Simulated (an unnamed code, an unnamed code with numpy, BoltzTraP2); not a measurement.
Computed results, one entry a study.

```xyz
4
Lattice="4.215 0.000 0.000 0.000 4.215 0.000 0.000 0.000 5.638" Properties=species:S:1:pos:R:3 pbc="T T T" subject="LuCuSe2 (invented, CuAu-ordered zincblende type): polar coupling, polarons and model mobilities" method="DFT PBEsol, scalar-relativistic, plane waves, PAW" program="unnamed code and the unnamed code with numpy post-processing" settings_of_one_run="cutoff 420 eV, 6×6×6 k-mesh, fixed occupations" cost="3 runs, 2.6 min in all on 2 threads of AMD EPYC 9R45, shared host (the runs of this entry)" notes="The structure was built from a prototype and need not be the compound’s stable phase. The continuum model cannot tell whether a carrier traps itself on a few atoms, as holes do in many halides and oxides. Two models stand side by side: the polaron model dresses the carrier and counts polar modes alone, while the relaxation-time model keeps the bare mass and adds acoustic and impurity scattering, so their mobilities need not agree. Hellwarth’s formula also reads low where kT is well under the phonon energy, by about 3kT/2ħω. These are closed-form models on parabolic, isotropic bands, good for trends. They leave out intervalley, optical deformation and piezoelectric scattering, so where polar coupling is weak the mobilities can be several times too high, for holes up to ten times. Semilocal functionals usually give gaps that are too small, and light masses that are too light along with them. Spin–orbit coupling is left out, which can shift and split bands of the heavier elements. The structure was built on a prototype and is not known to exist; its stability against other structures was not tested." electron_polaron="α = 0.319, binding 7.72 meV, Hellwarth mobility (polar modes) 518 cm²/Vs at 300 K" hole_polaron="α = 0.775, binding 18.9 meV, Hellwarth mobility (polar modes) 34.9 cm²/Vs at 300 K" electron_mobility_model_300_k_1e17_cm_minus3="455 cm²/Vs" hole_mobility_model_300_k_1e17_cm_minus3="31.3 cm²/Vs" electron_hydrogenic_level="29.2 meV, effective-mass donor or acceptor, conductivity mass and static constant" electron_bohr_radius="24.5 Å" froehlich_estimate_of_the_gap_shift="-26.3 meV, zero-point, weak-coupling estimate"
Cu    0.000    0.000    0.000
Lu    2.108    2.108    2.819
Se    0.000    2.108    1.213
Se    2.108    0.000    4.426
```

```xyz
4
Lattice="2.297 1.326 7.535 -2.297 1.326 7.535 0.000 -2.652 7.535" Properties=species:S:1:pos:R:3 pbc="T T T" subject="What limits the mobility in Sr2TeSe (invented, alpha-NaFeO2 type)" method="DFT PBE, scalar-relativistic, plane waves, PAW" program="unnamed code and the unnamed code with numpy post-processing" settings_of_one_run="cutoff 420 eV, 9×9×9 k-mesh, fixed occupations" cost="3 runs, 4.8 min in all on 2 threads of AMD EPYC 9R45, shared host (the runs of this entry)" notes="The structure was built from a prototype and need not be the compound’s stable phase. The continuum model cannot tell whether a carrier traps itself on a few atoms, as holes do in many halides and oxides. Two models stand side by side: the polaron model dresses the carrier and counts polar modes alone, while the relaxation-time model keeps the bare mass and adds acoustic and impurity scattering, so their mobilities need not agree. Hellwarth’s formula also reads low where kT is well under the phonon energy, by about 3kT/2ħω. These are closed-form models on parabolic, isotropic bands, good for trends. They leave out intervalley, optical deformation and piezoelectric scattering, so where polar coupling is weak the mobilities can be several times too high, for holes up to ten times. Semilocal functionals usually give gaps that are too small, and light masses that are too light along with them. Spin–orbit coupling is left out, which can shift and split bands of the heavier elements. The structure was built on a prototype and is not known to exist; its stability against other structures was not tested." electron_polaron="α = 1.64, binding 36.3 meV, Hellwarth mobility (polar modes) 47.7 cm²/Vs at 300 K" hole_polaron="α = 2, binding 44.4 meV, Hellwarth mobility (polar modes) 19.8 cm²/Vs at 300 K" electron_mobility_model_300_k_1e17_cm_minus3="65.1 cm²/Vs" hole_mobility_model_300_k_1e17_cm_minus3="28.4 cm²/Vs" electron_hydrogenic_level="34.8 meV, effective-mass donor or acceptor, conductivity mass and static constant" electron_bohr_radius="17.1 Å" froehlich_estimate_of_the_gap_shift="-78.4 meV, zero-point, weak-coupling estimate"
Se    2.297    1.326    7.535
Te    0.000    0.000   11.303
Sr    0.000    0.000    5.764
Sr    0.000    0.000   16.841
```

[Launcher and loader lines and one remark on files are left out of these logs.]

[Logs are printed without paths, hosts, clocks, repeated set-up lines and the standing remarks that a program may print on its own settings, such as how far it seeks lower states.]

[Hosts, paths, dates, database ids (printed as entryN), source tags and the programs' standing remarks are cut or masked in the printed files.]
